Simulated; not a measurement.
# Bi2Te3 quintuple layer bilayer, AA: gap against applied field, fitted and tested on a withheld row

System: Bi2Te3 quintuple layer bilayer, AA, 6 Te and 4 Bi in the cell. Cell as run: a = 4.353, b = 4.353, c = 36.107 Å, angles 90.0, 90.0, 120.0°, 10 atoms. From the study “Bi2Te3 quintuple layer bilayer (AA) in a perpendicular field”.

Method: plane-wave DFT, PBE-D3(BJ), built-in PAW; response to a field along the normal, atoms held. Semilocal functionals give gaps that are too small, and excitons are not included. The field series itself is without spin-orbit coupling.

The smaller of the gaps on the path and on the k-mesh, counted as 0 under 0.03 eV.

The table, with one value held back:

```csv
applied field (V/Å),gap (eV)
-0.05,?
0,0.7057
0.05,0.7050
0.1,0.7029
0.2,0.6950
0.3,0.6829
```

Q: What gap should the row at applied field = -0.05 V/Å hold? Fit a suitable law to the other rows.

**Law.** A field shifts band edges to first order where they sit on different layers and to second order through mixing, so the gap is fitted as a parabola in the field. In symbols, E_g = c0 + c1 F + c2 F², with gap in eV.

**Fit.** Least squares on 5 rows gives c0 = 0.705799, c1 = -0.006564 and c2 = -0.233198.

```csv
applied field (V/Å),computed,fit,computed − fit
0,0.7057,0.70580,-0.00010
0.05,0.7050,0.70489,0.00011
0.1,0.7029,0.70281,0.00009
0.2,0.6950,0.69516,-0.00016
0.3,0.6829,0.68284,0.00006
```

The linear term is -0.00656 eV per V/Å and the quadratic one -0.233 eV per (V/Å)².

**Prediction.** At applied field = -0.05 V/Å the law predicts 0.70554 eV. The computed value is 0.7050 eV, 0.00054 below the prediction (0.1 % of it). The row lies beyond the fitted rows, so this is an extrapolation. The miss is 5 times the rms residual of the fit, 0.00011.

So the prediction fails: the law follows the fitted rows but not this one.

Measured cost of this study's runs, whether or not they are used above (PBE-D3(BJ), Bi2Te3, 10 atoms, k-mesh 12×12×1, cutoff 420 eV), all on 8 threads of Arm Neoverse V2, shared host:

| run | runs | wall time |
| --- | --- | --- |
| SCF, bands and DOS | 2 | 57 to 62 s each |
| SCF and bands | 4 | 53 to 56 s each |

[Logs are printed without paths, hosts, clocks, repeated set-up lines and the standing remarks that a program may print on its own settings, such as how far it seeks lower states.]

[Hosts, paths, dates, database ids (printed as entryN), source tags and the programs' standing remarks are cut or masked in the printed files.]

[Maps of the electrostatic potential energy from the program leave out the sawtooth potential of an applied field or a dipole correction, so their vacuum need not be flat; planar profiles and work functions include it.]
